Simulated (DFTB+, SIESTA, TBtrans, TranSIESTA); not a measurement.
# Transport through pyrazine between two C chains (relaxed at zero bias, lead layers held), part 2 of 5

Which level of theory is enough for the transmission of pyrazine between two C chains (relaxed at zero bias, lead layers held)? The current runs along the third cell vector; the first and last atoms are layers of the leads.

SIESTA 5.4.2, TranSIESTA 5.4.2, TBtrans 5.4.2, DFTB+ 25.1 with libNEGF and DFTB+ 25.1; PBE, numerical atomic orbitals (DZP), PseudoDojo norm-conserving files converted to PSML; other levels are named step by step (the session's first sound run).

So far. Step 2 (Relaxing the channel): The path lists 9 of the run's 10 geometries; the energy of the last one is missing from the table. From the first geometry to the last the energy changes by -0.949 eV. Step 3 (The electrode): SIESTA lists orbital radii in bohr. The longest on the lead's atoms, 5.44 bohr, is 2.88 Å, so two such orbitals overlap up to 5.75 Å; the nearest atoms of layers two apart are 8.96 Å apart. The projectors of the pseudopotentials let the Hamiltonian reach a little farther than the overlap.

### 4. The junction at zero bias

This step: PBE, numerical atomic orbitals (DZP), PseudoDojo norm-conserving files converted to PSML; open system by non-equilibrium Green functions (TranSIESTA 5.4.2).

System of this step: pyrazine between two C chains as built, then relaxed. The cell holds 26 atoms: 20 C, 2 N and 4 H. Its edges and angles: a = 10.631 Å, b = 9.000 Å, c = 24.856 Å, α = 90.0°, β = 90.0°, γ = 90.0°. Regions: left electrode layer, 6 atoms (6 C); scattering region, 14 atoms (8 C, 2 N and 4 H); right electrode layer, 6 atoms (6 C). Vacuum lies along a and b. The structure's axis is c.

Now the junction itself. A periodic cycle gives a start, then the density is found from Green functions with open boundaries, summed on a complex contour that starts below the deepest valence shell.

DEV.fdf

```
SystemLabel DEV
NumberOfAtoms 26
NumberOfSpecies 3
%block ChemicalSpeciesLabel
  1 6 C
  2 7 N
  3 1 H
%endblock ChemicalSpeciesLabel
LatticeConstant 1.0 Ang
%block LatticeVectors
  10.631471 0.000000 0.000000
  0.000000 9.000000 0.000000
  0.000000 0.000000 24.855650
%endblock LatticeVectors
AtomicCoordinatesFormat Ang
%block AtomicCoordinatesAndAtomicSpecies
  5.315735 4.500000 0.640000 1
  5.315735 4.500000 1.920000 1
  5.315735 4.500000 3.200000 1
  5.315735 4.500000 4.480000 1
  5.315735 4.500000 5.760000 1
  5.315735 4.500000 7.040000 1
  5.315735 4.500000 8.384289 1
  5.315735 4.500000 9.648014 1
  5.315735 4.500000 10.986141 2
  7.453137 4.500002 11.156448 3
  3.178334 4.499997 11.156448 3
  4.112532 4.500000 11.745994 1
  6.518939 4.500001 11.745995 1
  4.112532 4.500001 13.109656 1
  6.518939 4.500000 13.109655 1
  3.178334 4.500004 13.699202 3
  7.453137 4.499999 13.699203 3
  5.315735 4.500001 13.869509 2
  5.315735 4.500000 15.207634 1
  5.315735 4.500000 16.471363 1
  5.315735 4.500000 17.815650 1
  5.315735 4.500000 19.095650 1
  5.315735 4.500000 20.375650 1
  5.315735 4.500000 21.655650 1
  5.315735 4.500000 22.935650 1
  5.315735 4.500000 24.215650 1
%endblock AtomicCoordinatesAndAtomicSpecies
XC.Functional GGA
XC.Authors PBE
PAO.BasisSize DZP
PAO.EnergyShift 0.01 Ry
PAO.SplitNorm 0.15
Mesh.Cutoff 300 Ry
ElectronicTemperature 300 K
Spin non-polarized
MaxSCFIterations 200
SCF.MustConverge true
SCF.DM.Tolerance 0.002
SCF.H.Tolerance 0.03 eV
TS.SCF.DM.Tolerance 0.0001
TS.SCF.H.Tolerance 2.205e-04 Ry
SCF.Mixer.Method Pulay
SCF.Mixer.Weight 0.1
SCF.Mixer.History 10
WriteMullikenPop 1
%block kgrid.MonkhorstPack
  1 0 0 0.0
  0 1 0 0.0
  0 0 7 0.0
%endblock kgrid.MonkhorstPack
%block TS.Elecs
  Left
  Right
%endblock TS.Elecs
%block TS.Elec.Left
  HS ELEC.TSHS
  DM-init bulk
  chemical-potential Left
  semi-inf-direction -A3
  electrode-position 1
  bulk true
  Eta 0.0001 eV
  Out-of-core true
  tbt.Out-of-core false
%endblock TS.Elec.Left
%block TS.Elec.Right
  HS ELEC.TSHS
  DM-init bulk
  chemical-potential Right
  semi-inf-direction +A3
  electrode-position end -1
  bulk true
  Eta 0.0001 eV
  Out-of-core true
  tbt.Out-of-core false
%endblock TS.Elec.Right
%block TS.ChemPots
  Left
  Right
%endblock TS.ChemPots
%block TS.ChemPot.Left
  mu V/2
  contour.eq
    begin
      C-Left
      T-Left
    end
%endblock TS.ChemPot.Left
%block TS.Contour.C-Left
  part circle
  from -40.0 eV + V/2 to -10 kT + V/2
  points 25
  method g-legendre
%endblock TS.Contour.C-Left
%block TS.Contour.T-Left
  part tail
  from prev to inf
  points 10
  method g-fermi
%endblock TS.Contour.T-Left
%block TS.ChemPot.Right
  mu -V/2
  contour.eq
    begin
      C-Right
      T-Right
    end
%endblock TS.ChemPot.Right
%block TS.Contour.C-Right
  part circle
  from -40.0 eV - V/2 to -10 kT - V/2
  points 25
  method g-legendre
%endblock TS.Contour.C-Right
%block TS.Contour.T-Right
  part tail
  from prev to inf
  points 10
  method g-fermi
%endblock TS.Contour.T-Right
TS.Elecs.Neglect.Principal true
TS.Contours.Eq.Pole 2.5 eV
%block TS.Contours.nEq
  neq
%endblock TS.Contours.nEq
%block TS.Contour.nEq.neq
  part line
  from -|V|/2 - 5 kT to |V|/2 + 5 kT
  delta 0.02 eV
  method mid-rule
%endblock TS.Contour.nEq.neq
SaveElectrostaticPotential true
DM.UseSaveDM true
SolutionMethod transiesta
TS.Voltage 0 eV
TS.SCF.dQ.Converge false
TS.Contours.nEq.Eta 0.005 eV
```

Run with:

```console
$ OMP_NUM_THREADS=1 mpirun -n 2 siesta DEV.fdf > dzp.scf0.out
```

Log:

```text
[set-up: chosen lines alone; mixer, timer, moment and ruler lines and repeats of a warning are left out throughout]
                           *  WELCOME TO SIESTA  *
reinit: Reading from file DEV.fdf
reinit: System Label: DEV
# WARNING: This information might be incomplete!
siesta: System type = chain
initatomlists: Number of atoms, orbitals, and projectors:     26   306   196
redata: Spin configuration                          = none
redata: Mesh Cutoff                                 =   300.0000 Ry
redata: Max. number of SCF Iter                     =      200
Total number of electrons:    94.000000
siesta: k-grid: Number of k-points = 4
ts: Voltage                                         =    0.0000 Volts
ts: Electronic temperature                          =  300.000000 K
ts: Solution method                                 =    BTD
ts:           >> Electrodes <<
ts: >> Left
ts:   Semi-infinite direction for electrode         = negative wrt. E3
ts:   Chemical shift                                =    0.000000 eV
ts:   Electronic temperature                        =  300.000000 K
ts:   Bulk H, S in electrode region                 =    T
ts: >> Right
ts:   Semi-infinite direction for electrode         = positive wrt. E3
ts:   Chemical shift                                =    0.000000 eV
ts:   Electronic temperature                        =  300.000000 K
ts:   Bulk H, S in electrode region                 =    T
ts:            >> Residual contour <<
ts:    Number of poles                              =   16
ts:          >> Equilibrium contour <<
 Left principal cell is perfect!
 Right principal cell is perfect!
Attempting to read DM, EDM from TSDE file... Failed...
Attempting to read DM from file... Failed...
transiesta: Initialization run using siesta
InitMesh: MESH = 120 x 96 x 270 = 3110400
InitMesh: Mesh cutoff (required, used) =   300.000   314.456 Ry
[...]
iscf     Eharris(eV)        E_KS(eV)     FreeEng(eV)     dDmax    Ef(eV) dHmax(eV)
   scf:    1    -3860.883994    -3864.205215    -3864.239280  1.943993 -5.521224 15.559605
   scf:    2    -3878.053686    -3875.008365    -3875.008591  0.110423 -5.683934  4.798515
   scf:    3    -3876.364737    -3875.724858    -3875.725013  0.022648 -5.492442  3.679071
   scf:    4    -3877.571570    -3876.819013    -3876.819131  0.069055 -4.902587  1.538797
   scf:    5    -3877.291879    -3877.117166    -3877.117446  0.044754 -4.444395  0.430001
   scf:    6    -3877.137334    -3877.131712    -3877.132076  0.005283 -4.434106  0.166240
   scf:    7    -3877.135648    -3877.134288    -3877.134644  0.002265 -4.433818  0.127959
   scf:    8    -3877.136839    -3877.135827    -3877.136216  0.002603 -4.441360  0.058108
   scf:    9    -3877.135170    -3877.135783    -3877.136206  0.001545 -4.437226  0.094003
   scf:   10    -3877.136264    -3877.136152    -3877.136570  0.000711 -4.446600  0.009099
SCF Convergence by DM+H criterion
max |DM_out - DM_in|         :     0.0007113132
max |H_out - H_in|      (eV) :     0.0090992619
SCF cycle converged after 10 iterations
[...]
*  WELCOME TO TRANSIESTA  *
[...]
transiesta: Initializing bulk DM in electrodes.
[...]
transiesta: Charge distribution, target =     94.00000
Total charge                  [Q]  :     93.62405
Device                        [D]  :     44.24753
Left                          [E1] :    22.36502
Left                 / device [C1] :     1.50575
Right                         [E2] :    22.36502
Right                / device [C2] :     1.50575
Other                         [O]  :      1.63498
Excess charge                [dQ]  : -3.75945E-01
ts-q:         D        E1        C1        E2        C2         dQ
ts-q:    44.432    22.365     1.618    22.365     1.618  0.343E-01
[...]
iscf     Eharris(eV)        E_KS(eV)     FreeEng(eV)     dDmax    Ef(eV) dHmax(eV)
ts-scf:    1    -5112.967075    -5106.782454    -5106.782454  0.206939 -4.446600  1.045102
ts-q:    44.180    22.365     1.579    22.365     1.579 -0.298E+00
ts-scf:    2    -5096.682506    -5101.938570    -5101.938570  0.160222 -4.446600  1.203070
ts-q:    44.326    22.365     1.609    22.365     1.609 -0.911E-01
ts-scf:    3    -5108.774080    -5105.368850    -5105.368850  0.111885 -4.446600  0.311533
ts-q:    44.286    22.365     1.604    22.365     1.604 -0.141E+00
ts-scf:    4    -5104.096583    -5104.745942    -5104.745942  0.020073 -4.446600  0.181543
ts-q:    44.284    22.365     1.604    22.365     1.604 -0.144E+00
ts-scf:    5    -5104.869557    -5104.809188    -5104.809188  0.006575 -4.446600  0.091893
ts-q:    44.283    22.365     1.605    22.365     1.605 -0.141E+00
ts-scf:    6    -5104.946881    -5104.877762    -5104.877762  0.006631 -4.446600  0.041914
ts-q:    44.286    22.365     1.605    22.365     1.606 -0.138E+00
ts-scf:    7    -5104.955916    -5104.916216    -5104.916216  0.002408 -4.446600  0.024531
ts-q:    44.287    22.365     1.605    22.365     1.605 -0.137E+00
ts-scf:    8    -5104.923881    -5104.919903    -5104.919903  0.001931 -4.446600  0.011855
ts-q:    44.282    22.365     1.604    22.365     1.604 -0.144E+00
ts-scf:    9    -5104.662922    -5104.793002    -5104.793002  0.005038 -4.446600  0.043069
ts-q:    44.290    22.365     1.605    22.365     1.605 -0.134E+00
ts-scf:   10    -5105.101102    -5104.945085    -5104.945085  0.005225 -4.446600  0.023791
ts-q:    44.288    22.365     1.605    22.365     1.605 -0.136E+00
ts-scf:   11    -5104.888079    -5104.916931    -5104.916931  0.001115 -4.446600  0.011550
ts-q:    44.285    22.365     1.605    22.365     1.605 -0.140E+00
ts-scf:   12    -5104.791934    -5104.855303    -5104.855303  0.002193 -4.446600  0.015372
ts-q:    44.287    22.365     1.605    22.365     1.605 -0.138E+00
ts-scf:   13    -5104.926607    -5104.890474    -5104.890474  0.001234 -4.446600  0.000099
ts-q:    44.287    22.365     1.605    22.365     1.605 -0.138E+00
ts-scf:   14    -5104.890391    -5104.890433    -5104.890433  0.000003 -4.446600  0.000092
SCF Convergence by DM+H criterion
max |DM_out - DM_in|         :     0.0000034933
max |H_out - H_in|      (eV) :     0.0000924080
     Q(TS) - Q(dev)          :    -0.1377450085
SCF cycle converged after 14 iterations
[...]
siesta: E_KS(eV) =            -3877.1084
[...]
Max    2.151281    constrained
[...]
Max    0.325064    constrained
[...]
transiesta: Charge distribution, target =     94.00000
Total charge                  [Q]  :     93.86225
Device                        [D]  :     44.28712
Left                          [E1] :    22.36502
Left                 / device [C1] :     1.60505
Right                         [E2] :    22.36502
Right                / device [C2] :     1.60506
Other                         [O]  :      1.63498
Excess charge                [dQ]  : -1.37745E-01
[...]
siesta: Final energy (eV):
siesta:  Band Struct. =   -1293.471423
siesta:       Kinetic =    2640.130045
siesta:       Hartree =    6170.952784
siesta:         Edftu =       0.000000
siesta:       Eso     =       0.000000
siesta:    Ext. field =       0.000000
siesta:         Exch. =   -1237.332065
siesta:         Corr. =    -110.894538
siesta:     Bulk bias =       0.000000
siesta:   Exch.-corr. =   -1348.226603
siesta:  Ion-electron =  -14797.072622
siesta:       Ion-ion =    3457.107989
siesta:       Ekinion =       0.000000
siesta: D3 dispersion =       0.000000
siesta:         Total =   -3877.108406
ts:         E-dN  =       0.000000
ts:     Band Stru =    -699.942325
ts:       Kinetic =    1349.783836
ts:      Ion-elec =  -14734.508439
ts:         Total =   -5104.890433
siesta:         Fermi =      -4.446600
siesta: Atomic forces (eV/Ang):
siesta:      1    0.000000    0.000000    0.008079
siesta:      2   -0.000000   -0.000000    0.016470
siesta:      3    0.000000   -0.000000   -0.015069
siesta:      4    0.000000   -0.000000   -0.157119
siesta:      5   -0.000000   -0.000000    0.097511
siesta:      6    0.000000    0.000000    2.151281
siesta:      7    0.000000   -0.000000   -0.203917
siesta:      8    0.000004   -0.000000    0.325064
siesta:      9    0.000025    0.000002   -0.096391
siesta:     10    0.006275   -0.000002    0.008701
siesta:     11   -0.006290    0.000006    0.008691
siesta:     12    0.045602   -0.000005   -0.050391
siesta:     13   -0.045614   -0.000004   -0.050521
siesta:     14    0.045591    0.000006    0.050377
siesta:     15   -0.045592    0.000004    0.050521
siesta:     16   -0.006289   -0.000006   -0.008691
siesta:     17    0.006261    0.000002   -0.008714
siesta:     18    0.000023   -0.000004    0.096337
siesta:     19    0.000004    0.000002   -0.324676
siesta:     20   -0.000000    0.000000    0.203555
siesta:     21    0.000001   -0.000001   -2.151244
siesta:     22    0.000000    0.000000   -0.097500
siesta:     23    0.000000    0.000000    0.157120
siesta:     24    0.000000    0.000000    0.015070
siesta:     25   -0.000000    0.000000   -0.016468
siesta:     26    0.000000    0.000000   -0.008078
siesta: ----------------------------------------
siesta:    Tot    0.000001    0.000000   -0.000001
[...]
WARNING: BASIS_ENTHALPY and BASIS_HARRIS_ENTHALPY files are deprecated. They will be removed in future releases.
[...]
Mulliken Atomic Populations:
Atom #   charge [q] valence [e]  Species
     1    -0.000000    4.000000  C
     2     0.000000    4.000000  C
     3     0.000004    3.999996  C
     4    -0.001548    4.001548  C
     5    -0.029731    4.029731  C
     6     0.046237    3.953763  C
     7    -0.108500    4.108500  C
     8    -0.226570    4.226570  C
     9     0.557571    4.442429  N
    10    -0.186408    1.186408  H
    11    -0.186408    1.186408  H
    12     0.102111    3.897889  C
    13     0.102112    3.897888  C
    14     0.102112    3.897888  C
    15     0.102112    3.897888  C
    16    -0.186408    1.186408  H
    17    -0.186408    1.186408  H
    18     0.557573    4.442427  N
    19    -0.226571    4.226571  C
    20    -0.108499    4.108499  C
    21     0.046235    3.953765  C
    22    -0.029730    4.029730  C
    23    -0.001548    4.001548  C
    24     0.000004    3.999996  C
    25    -0.000000    4.000000  C
    26     0.000000    4.000000  C
--------------------
 Total     0.137745
[...]
dhscf: Vacuum level (max, mean) =   -0.085624   -0.453585 eV
[...]
Job completed
Job completed
```

The job ended after 29 s (2 MPI ranks of Intel Xeon 6975P-C (Granite Rapids), shared host; peak memory 0.8 GiB).

This step gave:

```yaml
orbitals: 306
excess_charge_of_the_open_region: -0.138 e
```

The open region is not held to a fixed charge; it ends 0.14 electron under neutrality, which is much: levels can be shifted.

(Part 2 of 5 ends here.)

[Logs are printed without paths, hosts, clocks, repeated set-up lines and the standing remarks that a program may print on its own settings, such as how far it seeks lower states.]

[Hosts, paths, dates, database ids (printed as entryN), source tags and the programs' standing remarks are cut or masked in the printed files.]

[The hand estimate by Mott's formula is printed only where it lies within 25 % of the full integral.]
